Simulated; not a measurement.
## 2H-MoSSe under Hf2NS2 MXene, AA: dipole of the cell against applied field, fitted and tested on a withheld row

System: 2H-MoSSe under Hf2NS2 MXene, AA, 1 Se, 1 Mo, 3 S, 2 Hf and 1 N in the cell. Cell as run: a = 3.322, b = 3.322, c = 30.267 Å, angles 90.0, 90.0, 120.0°, 8 atoms. From the study “Stack of 2H-MoSSe under Hf2NS2 MXene, unshifted in a perpendicular field”.

Method: plane-wave DFT, PBE-D3(BJ), built-in PAW; response to a field along the normal, atoms held. The program's warnings: xc potential rough in thin density. There is no gap over 0.03 eV, with or without the field. The first relaxation ran with spin and lost its moment, and the later runs have none; other magnetic states were not tried. Spin-orbit coupling is left out, which matters for the bands of elements this heavy.

Computed values, one withheld:

| applied field (V/Å) | dipole of the cell (e·Å) |
| --- | --- |
| -0.05 | -0.0835 |
| 0 | -0.0486 |
| 0.05 | -0.0136 |
| 0.1 | ? |
| 0.2 | 0.0911 |
| 0.3 | 0.1609 |

**Question.** Choose a law, fit it, and give the withheld dipole of the cell (applied field = 0.1 V/Å).

**Law.** In a weak field the induced dipole is proportional to the field, so the points should lie on a straight line whose intercept is the permanent dipole. In symbols, p = c0 + c1 F, with dipole of the cell in e·Å.

**Fit.** Least squares on 5 rows: the means are 0.1 for F and 0.02126 for the value; the sums about the means are Sxx = 0.085 and Sxy = 0.059355. So c1 = Sxy/Sxx = 0.698294 and c0 = 0.02126 − c1 × 0.1 = -0.048569.

| applied field (V/Å) | computed | fit | computed − fit |
| --- | --- | --- | --- |
| -0.05 | -0.0835 | -0.08348 | -0.00002 |
| 0 | -0.0486 | -0.04857 | -0.00003 |
| 0.05 | -0.0136 | -0.01365 | 0.00005 |
| 0.2 | 0.0911 | 0.09109 | 0.00001 |
| 0.3 | 0.1609 | 0.16092 | -0.00002 |

The slope, 0.698 e Å²/V, is the response of the cell; times 14.40 eV Å it is a polarisability volume α of 10.1 Å³. Over the cell's area of 9.558 Å², 4πα/A = 13.2 Å, which in a slab model is d (1 − 1/ε).

**Prediction.** At applied field = 0.1 V/Å the law predicts 0.02126 e·Å. The computed value is 0.0213 e·Å, within one unit of its last digit of the prediction. The row lies between fitted rows, so this is an interpolation. The miss is of the size of the rounding of the printed values.

Wall times in the study that this comes from, which may hold more runs than are used here (PBE-D3(BJ), Hf2MoSeS3N, 8 atoms, k-mesh 18×18×1, cutoff 420 eV), all on 4 threads of Intel Xeon 6975P-C (Granite Rapids), shared host:

| run | runs | wall time |
| --- | --- | --- |
| SCF, bands and DOS | 2 | 29 to 33 s each |
| SCF and bands | 4 | 22 s each |

[Hosts, paths, dates, database ids (printed as entryN), source tags and the programs' standing remarks are cut or masked in the printed files.]

[Maps of the electrostatic potential energy from the program leave out the sawtooth potential of an applied field or a dipole correction, so their vacuum need not be flat; planar profiles and work functions include it.]
